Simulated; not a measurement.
# Ba2C (model cell, started as antifluorite): phonon inputs changed

Aim: a phonon run on Ba2C (model cell, started as antifluorite) at the usual settings, then tests of other inputs against it.

Program: an electronic-structure code. Level of theory: DFT PBEsol, scalar-relativistic, plane waves, norm-conserving pseudopotentials. Results are calculated unless marked as measured.

The structure was built from a prototype and need not be the compound's stable phase.

## 1. The starting structure

It takes space group Fm-3m (No. 225, cubic). The conventional cell has a = 6.877 Å, b = 6.877 Å, c = 6.877 Å, α = 90.00°, β = 90.00°, γ = 90.00°. Nearest to C lie 8 Ba at 2.98 Å. Nearest to Ba lie 4 C at 2.98 Å. Farther neighbours are not listed.

## 2. Linear response at the zone centre

The cell comes from relaxations at this level that are not shown. The zone centre is the only wavevector solved here; it holds the modes that light can see, as far as symmetry allows. No field response is asked, since the mesh shows no gap.

input.yaml

```yaml
crystal:
  lattice:
    - [0.0, 3.4384504321, 3.4384504321]
    - [3.4384504321, 0.0, 3.4384504321]
    - [3.4384504321, 3.4384504321, 0.0]
  atoms:
    - { symbol: C, position: [0.0, 0.0, 0.0] }
    - { symbol: Ba, position: [0.25, 0.25, 0.25] }
    - { symbol: Ba, position: [0.75, 0.75, 0.75] }
kpoints:
  mp_grid: { grid: [12, 12, 12] }
hamiltonian:
  xc: pbesol
  pseudopotentials: { kind: nc }
scf:
  occupations: { method: methfessel_paxton, width: 0.2 }
output:
  eigenvalues: true
phonons:
  method: dfpt
```

On the command line:

```sh
dft run input.yaml --threads 4 --pin off --max-ram 7168MiB --backend cpu --events-out ev --progress --plain --runs-dir out
```

Numbers of over 12 decimals in the logs are rounded to 6 here.

The program printed:

```text
zone centre: on kpoints.mp_grid the ground state, and the responses unless they are solved on pairs of k-points, stand on 163 of the mesh's 1728 k-points, reduced under 8 symmetry operations, with k and −k counted as one. Each operation leaves every solved displacement unchanged or reverses it
Engine: dft, aarch64-unknown-linux-gnu
Pseudopotentials: kind: nc
Pseudopotential: C, nc, valence charge 4, recommended cutoff 1115.666836 eV (normal), C.nc.paw (PseudoDojo's, or run here from an input of PseudoDojo's: the run reads no file of this project's for it)
Pseudopotential: Ba, nc, valence charge 10, recommended cutoff 770 eV (normal), Ba.nc.paw (PseudoDojo's, or run here from an input of PseudoDojo's: the run reads no file of this project's for it)
Functional definition: PBEsol
  exchange = pbesol_x
  correlation = pbesol_c
Crystal: 3 atoms, lattice volume = 81.305 Å³
Basis set: ecut = 1115.666836 eV, 6855 PW (Γ), exchange–correlation on 108×108×108 points (8 copies of the dense FFT grid, shifted against one another)
Bands: 16, of which v1, the nominal top of the filled ones, is band 12 counted from 1 (11 counted from 0)
Symmetry: 48 space group operations
k-points: 163 of 1728 (irreducible under 8 space group operations, time reversal used)
Non-local potential: C, projectors of the file, l = 0: 2, l = 1: 2
Non-local potential: Ba, projectors of the file, l = 0: 2, l = 1: 2, l = 2: 2, l = 3: 2
Initial density: superposition of atomic densities (chi_scale 0.1, normalization cell, long waves kept (reshape's long-wave potential 0.00 eV rms))
Initial wavefunctions: pseudopotential atomic-orbital guess
Functional: x = pbesol(κ = 0.804, μ = 0.123457), c = pbesol(β = 0.046)
SCF iter   1: F=—  HF=-1685.947609 eV  |F-HF|=—  |Δ(HF+E_count)|=         —  Δρ=2.90e-2  dr2=1.97e0  ethr=3.10e-3  ⟨swp⟩=11.1  Hψ=21740  notcnv=0
preconditioner: auto → none  [insulator: Δε(μ)=0.391 eV  Ē_g=11.013 eV  σ=0.200 eV  W_gap=0.97  n_scr=14 (ndim 8)  ℏωp=18.4 eV  f_vac=0.000  D(μ)=-0.04/eV (n_scr^D=0)  ε∞_Penn≈3.8]
SCF iter   2: F=—  HF=-1686.331709 eV  |F-HF|=—  |Δ(HF+E_count)|=   3.84e-1  S|Δr|=    0.00e0  Δρ=5.65e-2  dr2=5.20e0  ethr=3.10e-3  ⟨swp⟩=5.2  Hψ=7659  notcnv=0  defer=1  recentre
SCF iter   3: F=—  HF=-1685.646759 eV  |F-HF|=—  |Δ(HF+E_count)|=   6.85e-1  S|Δr|=    0.00e0  Δρ=1.43e-2  dr2=3.85e-1  ethr=3.10e-3  ⟨swp⟩=3.7  Hψ=5821  notcnv=0  defer=1
SCF iter   4: F=—  HF=-1685.577807 eV  |F-HF|=—  |Δ(HF+E_count)|=   6.90e-2  S|Δr|=    0.00e0  Δρ=1.77e-3  dr2=1.77e-3  ethr=1.61e-3  ⟨swp⟩=1.7  Hψ=3488  notcnv=0
SCF iter   5: F=—  HF=-1685.578498 eV  |F-HF|=—  |Δ(HF+E_count)|=   6.91e-4  S|Δr|=    0.00e0  Δρ=6.93e-4  dr2=2.02e-4  ethr=7.38e-6  ⟨swp⟩=3.6  Hψ=5294  notcnv=0
SCF iter   6: F=—  HF=-1685.578616 eV  |F-HF|=—  |Δ(HF+E_count)|=   1.18e-4  S|Δr|=    0.00e0  Δρ=7.78e-5  dr2=4.13e-6  ethr=8.40e-7  ⟨swp⟩=2.5  Hψ=4672  notcnv=0
SCF iter   7: F=—  HF=-1685.578617 eV  |F-HF|=—  |Δ(HF+E_count)|=   1.68e-6  S|Δr|=    0.00e0  Δρ=3.80e-5  dr2=5.83e-7  ethr=1.72e-8  ⟨swp⟩=2.7  Hψ=4803  notcnv=0
SCF iter   8: F=—  HF=-1685.578605 eV  |F-HF|=—  |Δ(HF+E_count)|=   1.27e-5  S|Δr|=    0.00e0  Δρ=4.54e-6  dr2=8.72e-9  ethr=2.43e-9  ⟨swp⟩=2.6  Hψ=4680  notcnv=0
SCF iter   9: F=—  HF=-1685.578605 eV  |F-HF|=—  |Δ(HF+E_count)|=   4.49e-9  S|Δr|=    0.00e0  Δρ=1.14e-6  dr2=6.19e-10  ethr=3.63e-11  ⟨swp⟩=3.6  Hψ=4948  notcnv=0
SCF iter  10: F=—  HF=-1685.578605 eV  |F-HF|=—  |Δ(HF+E_count)|=  1.14e-10  S|Δr|=    0.00e0  Δρ=2.04e-7  dr2=2.49e-11  ethr=2.58e-12  ⟨swp⟩=2.4  Hψ=4642  notcnv=0
SCF iter  11: F=-1685.578605 eV  HF=-1685.578605 eV  |F-HF|=6.82e-13  |Δ(HF+E_count)|=  1.00e-11  S|Δr|=    0.00e0  Δρ=4.20e-8  dr2=7.41e-13  ethr=1.00e-12  ⟨swp⟩=12.9  Hψ=21236  notcnv=0
SCF 1 converged in 11 iterations: F = -1685.578605 eV  dr2 = 7.41e-13
DFPT response loops at Γ: preconditioner auto → Kerker (q_TF=auto, 2.226 Å⁻¹) (partly filled bands, converged f_vac=0.000); β = 1.00, the filter's whole step (`scf.mixing.beta` (0.50) is not read by the response loops under this deck's `scf.mixing.preconditioner`; to damp them name `kerker` or `kerker_dos`, under which they read `scf.mixing.beta`, and type it under 1.00, their step now; both keys bind the ground state too); Broyden in place of MSR1
SCF converged after 11 iterations
Stability not checked: this state was not tested for a lower state beside it, because cold or Methfessel-Paxton smearing, or corrected tetrahedra, fill the levels in a way that the test cannot read (fill_not_monotonic; see scf.lower_state_search)
Free energy (F): -1685.578605 eV
Harris-Foulkes:  -1685.578605 eV  (|F-HF|=6.82e-13)
Internal energy: -1685.584772 eV  (E = F + TS)
E sigma→0 (E₀):  -1685.580146 eV
Entropy (-TS):   0.006168 eV (2.056 meV/atom)
Fermi energy:    10.269654 eV
--- Per-component energies (eV) ---
  E_band       = -44.141295
  E_kinetic    = 463.631979
  E_local      = -720.481526  (includes V_loc(G=0)·N_el)
  E_nonlocal   = 209.344035
  E_hartree    = 175.266354
  E_xc         = -413.996351
  E_vxc        = -347.168497  (∫ρ·V_xc dr)
  E_ewald      = -1399.349264
  E_smearing   = 0.006168  (= −TS)
  E_closure    = -0.000000  (closes the sum)
  Σ components = -1685.578605   (vs F -1685.578605, Δ=0.00e0)
--- Band table (eV; the first three rows and the last of 163) ---
  k-point 0: bands = [... 8 lower, 2.1291, 8.1658, 8.1658, 8.1658, 10.3697, 10.4261, 10.4261, 14.7049]
  k-point 1: bands = [... 8 lower, 2.1920, 8.1657, 8.2277, 8.2277, 10.5304, 10.5304, 10.6146, 14.3990]
  k-point 2: bands = [... 8 lower, 2.3481, 8.2491, 8.4072, 8.4072, 10.8335, 10.8335, 11.2250, 13.7688]
  k-point 162: bands = [... 8 lower, 2.7591, 9.3617, 9.5318, 9.5318, 11.1118, 12.3495, 12.3495, 13.3035]
--- Phonons (Γ-DFPT): 2 representative perturbations + reference, on 163 of 1728 k-points (Σ response iterations 6) ---
  k mesh reduced under 8 symmetry operations, with k and −k counted as one. Each operation leaves every solved displacement unchanged or reverses it
  ASR residual: 2.131e-5 → 0.000e0 eV/Å²; symmetrization residual: 2.852e-7 eV/Å²
  ASR residual per site (eV/Å²): 2.13e-5 3.88e-6 3.88e-6
  Γ frequencies (cm⁻¹): 0.00 0.00 0.00 68.86 68.86 68.86 231.16 231.16 231.16
  non-analytic LO–TO correction: not included (Born effective charges unavailable; polar crystals: no LO–TO splitting at Γ)
```

Run time: 64 s. Hardware: 4 threads of Arm Neoverse V2, shared host; peak memory 3.4 GiB.

The column dr2 measures how far the density is from self-consistency, as an energy; F and HF (Harris–Foulkes) agree once it is small.

This step gave:

```yaml
volume_per_atom: 27.10 Å³
gap_on_the_k_mesh: 0 eV
sum_rule_residual_before_enforcement: 2.13e-5 eV/Å²
point_group: m-3m
highest_optical_mode_at_the_zone_centre_no_lo_to_term: 231.2 cm⁻¹
lowest_optical_zone_centre_mode: 68.86 cm⁻¹
```

Patterns of degenerate modes are one choice out of their space. The modes at Γ (shares of kinetic energy by element, %):

| mode | frequency (cm⁻¹) | symmetry | C % | Ba % |
| --- | --- | --- | --- | --- |
| 1 | 0.0 | acoustic | 4 | 96 |
| 2 | 0.0 | acoustic | 4 | 96 |
| 3 | 0.0 | acoustic | 4 | 96 |
| 4 | 68.9 | T2g | 0 | 100 |
| 5 | 68.9 | T2g | 0 | 100 |
| 6 | 68.9 | T2g | 0 | 100 |
| 7 | 231.2 | T1u | 96 | 4 |
| 8 | 231.2 | T1u | 96 | 4 |
| 9 | 231.2 | T1u | 96 | 4 |

Displacements in mode 6 (68.9 cm⁻¹), the largest set to 1:
```
C1   0.00  0.00  0.00
Ba2 -0.32 -0.60 -1.00
Ba3  0.32  0.60  1.00
```

Displacements in mode 8 (231.2 cm⁻¹), the largest set to 1:
```
C1   0.00 -0.08  1.00
Ba2  0.00  0.00 -0.04
Ba3  0.00  0.00 -0.04
```

Before it was imposed, the acoustic sum rule was missed by 2.1e-5 eV/Å². Small misses are needed for a sound result but don't prove that mesh and cutoff are converged. The lowest optical mode is real, 68.9 cm⁻¹.

## 3. Test: Fermi-Dirac smearing 1 eV

The change under test: Fermi-Dirac smearing 1 eV. Smearing changes how the states near the Fermi level or the gap screen a displacement. Against the base run the input also has a 2×2×2 q mesh and a cap on SCF iterations.

input.yaml, the sections that differ from step 2:

```yaml
scf:
  occupations: { method: fermi_dirac, width: 1.0 }
  max_iter: 60
phonons:
  method: dfpt
  qmesh: [2, 2, 2]
  temperatures: { t_max: 1000, t_step: 50 }
  qpath:
    path:
      - [[0.0, 0.0, 0.0], [0.5, 0.0, 0.5], [0.625, 0.25, 0.625]]
      - [[0.375, 0.375, 0.75], [0.0, 0.0, 0.0], [0.5, 0.5, 0.5], [0.5, 0.25, 0.75], [0.5, 0.0, 0.5]]
    npoints: 10
# crystal, kpoints, hamiltonian, output: as in step 2
```

The program printed:

```text
Warning: phonons: the dynamical matrix that this run interpolates holds no multipole term above the dipole-dipole one, and a site of this crystal is no centre of inversion, so its interpolated transverse optical and acoustic branches and sound speeds can stay off near Gamma, and the density of states and the thermodynamics with them. What a run solves at a wave vector of phonons.qpoints, Gamma apart, where the deck admits one, is free of this, and under fd what a larger phonons.supercell samples
band count auto-derived: 27 (N_el = 24.0; filled up to band 12; 16 by the electrons, moments and atoms)
Engine: dft, aarch64-unknown-linux-gnu
Pseudopotentials: kind: nc
Pseudopotential: C, nc, valence charge 4, recommended cutoff 1115.666836 eV (normal), C.nc.paw (PseudoDojo's, or run here from an input of PseudoDojo's: the run reads no file of this project's for it)
Pseudopotential: Ba, nc, valence charge 10, recommended cutoff 770 eV (normal), Ba.nc.paw (PseudoDojo's, or run here from an input of PseudoDojo's: the run reads no file of this project's for it)
Functional definition: PBEsol
  exchange = pbesol_x
  correlation = pbesol_c
Crystal: 3 atoms, lattice volume = 81.305 Å³
Basis set: ecut = 1115.666836 eV, 6855 PW (Γ), exchange–correlation on 108×108×108 points (8 copies of the dense FFT grid, shifted against one another)
Bands: 27, of which v1, the nominal top of the filled ones, is band 12 counted from 1 (11 counted from 0)
Symmetry: 48 space group operations
k-points: 72 of 1728
Non-local potential: C, projectors of the file, l = 0: 2, l = 1: 2
Non-local potential: Ba, projectors of the file, l = 0: 2, l = 1: 2, l = 2: 2, l = 3: 2
Initial density: superposition of atomic densities (chi_scale 0.1, normalization cell, long waves kept (reshape's long-wave potential 0.00 eV rms))
Initial wavefunctions: pseudopotential atomic-orbital guess
Functional: x = pbesol(κ = 0.804, μ = 0.123457), c = pbesol(β = 0.046)
SCF iter   1: F=—  HF=-1689.107007 eV  |F-HF|=—  |Δ(HF+E_count)|=         —  Δρ=1.87e-2  dr2=2.87e-1  ethr=3.10e-3  ⟨swp⟩=11.6  Hψ=42495  notcnv=0
automatic band count: the SCF goes on with 42 bands, as 27 were too few: the levels above may hold too much charge
preconditioner: auto → Kerker (q_TF=auto, 2.226 Å⁻¹)  [metal: Δε(μ)=0.394 eV  Ē_g=16.622 eV  σ=1.000 eV  W_gap=0.10  n_scr=14 (ndim 8)  ℏωp=18.4 eV  f_vac=0.000  D(μ)=2.08/eV (n_scr^D=14)]
SCF iter   2: F=—  HF=-1689.080029 eV  |F-HF|=—  |Δ(HF+E_count)|=   2.70e-2  Δρ=1.03e-2  dr2=1.35e-1  ethr=1.19e-3  ⟨swp⟩=1.0  Hψ=3600  notcnv=0
SCF iter   3: F=—  HF=-1689.054893 eV  |F-HF|=—  |Δ(HF+E_count)|=   2.51e-2  Δρ=4.86e-3  dr2=3.19e-2  ethr=5.64e-4  ⟨swp⟩=1.0  Hψ=3024  notcnv=0
SCF iter   4: F=—  HF=-1689.045921 eV  |F-HF|=—  |Δ(HF+E_count)|=   8.97e-3  Δρ=1.17e-3  dr2=1.59e-3  ethr=1.33e-4  ⟨swp⟩=1.8  Hψ=3268  notcnv=0
SCF iter   5: F=—  HF=-1689.045760 eV  |F-HF|=—  |Δ(HF+E_count)|=   1.61e-4  Δρ=3.92e-4  dr2=2.02e-4  ethr=6.61e-6  ⟨swp⟩=2.4  Hψ=3890  notcnv=0
SCF iter   6: F=—  HF=-1689.045728 eV  |F-HF|=—  |Δ(HF+E_count)|=   3.22e-5  Δρ=6.00e-5  dr2=2.76e-6  ethr=8.43e-7  ⟨swp⟩=1.0  Hψ=3024  notcnv=0
SCF iter   7: F=—  HF=-1689.045718 eV  |F-HF|=—  |Δ(HF+E_count)|=   9.47e-6  Δρ=1.57e-5  dr2=2.17e-7  ethr=1.15e-8  ⟨swp⟩=2.0  Hψ=4157  notcnv=0
SCF iter   8: F=—  HF=-1689.045718 eV  |F-HF|=—  |Δ(HF+E_count)|=   2.22e-8  Δρ=3.89e-6  dr2=1.48e-8  ethr=9.05e-10  ⟨swp⟩=1.6  Hψ=3232  notcnv=0
SCF iter   9: F=—  HF=-1689.045718 eV  |F-HF|=—  |Δ(HF+E_count)|=   1.69e-9  Δρ=6.01e-7  dr2=3.47e-10  ethr=6.18e-11  ⟨swp⟩=2.6  Hψ=5141  notcnv=0
SCF iter  10: F=-1689.045718 eV  HF=-1689.045718 eV  |F-HF|=0.00e0  |Δ(HF+E_count)|=  6.40e-10  Δρ=5.34e-8  dr2=8.89e-13  ethr=1.00e-12  ⟨swp⟩=5.7  Hψ=14032  notcnv=0
SCF 1 converged in 10 iterations: F = -1689.045718 eV  dr2 = 8.89e-13
[...]
the bands leave out some 1.081e-3 electrons a cell, over the threshold 1e-3 (by scf.eigensolver.empty_state_threshold): the first level above them, at 17.6742 eV, would hold 1.093e-3 of 2 at k-index 71, k = (0.2500, -0.5000, -0.2500) — raise scf.n_extra_bands (try 42 bands in all)
the search or the solves at the SCF's close seem to have found levels that the self-consistency loop had missed (the run counts 1). By its estimate they hold 7.92e-6 electrons. The energies and the density leave them out; if the run goes on with those levels, later outputs use occupations computed again with them
SCF 2 converged in 7 iterations: F = -1689.042280 eV  dr2 = 4.90e-12
Bands: 16, of which v1, the nominal top of the filled ones, is band 12 counted from 1 (11 counted from 0)
k-points: 163 of 1728 (irreducible under 8 space group operations, time reversal used)
[...]
WARN: a fill by count may have filled part of one level: at k-index 159 the highest filled band, 10.324067 eV, and the lowest empty band, 10.324067 eV, stand 1.066e-14 eV apart, within the solve's uncertainty, 1.000e-5 eV. If they are one level, whatever splits it, however little, can move the result. A smearing (`scf.occupations.method` with a `width`) well over the split that the run's distortions make, where the d [...]
SCF 3 converged in 11 iterations: F = -1685.579356 eV  dr2 = 1.15e-11
NSCF: frozen V_eff on 72 k-points
NSCF: frozen V_eff on 163 k-points
DFPT response loops at q = (0, 0, 0) (fractional): preconditioner auto → Kerker (q_TF=auto, 2.226 Å⁻¹) (partly filled bands, converged f_vac=0.000); β = 1.00, the filter's whole step (`scf.mixing.beta` (0.50) is not read by the response loops under this deck's `scf.mixing.preconditioner`; to damp them name `kerker` or `kerker_dos`, under which they read `scf.mixing.beta`, and type it under 1.00, their step now; both keys bind the ground state too); Broyden in place of MSR1
NSCF: frozen V_eff on 952 k-points
NSCF: frozen V_eff on 952 k-points
phonons.qmesh, q = [0.0000, 0.0000, -0.5000]: its response loops start from zero, take more passes and end by a threshold: the memory limit or budget leaves too little room for the subspace of the ground state's own states beside the solves, or none could be made (phonons.method)
NSCF: frozen V_eff on 952 k-points
```

It took 8 min on 4 threads; peak memory 5.5 GiB.

The run was cut off at the time limit after its SCF cycle had converged; no result of it is taken.

The program's message: “Warning: phonons: the dynam”

The fault put into the input: a smearing of electronvolts.

(Part 1 of 2 ends here.)

[Logs are printed without paths, hosts, clocks, repeated set-up lines and the standing remarks that a program may print on its own settings, such as how far it seeks lower states.]

[Hosts, paths, dates, database ids (printed as entryN), source tags and the programs' standing remarks are cut or masked in the printed files.]
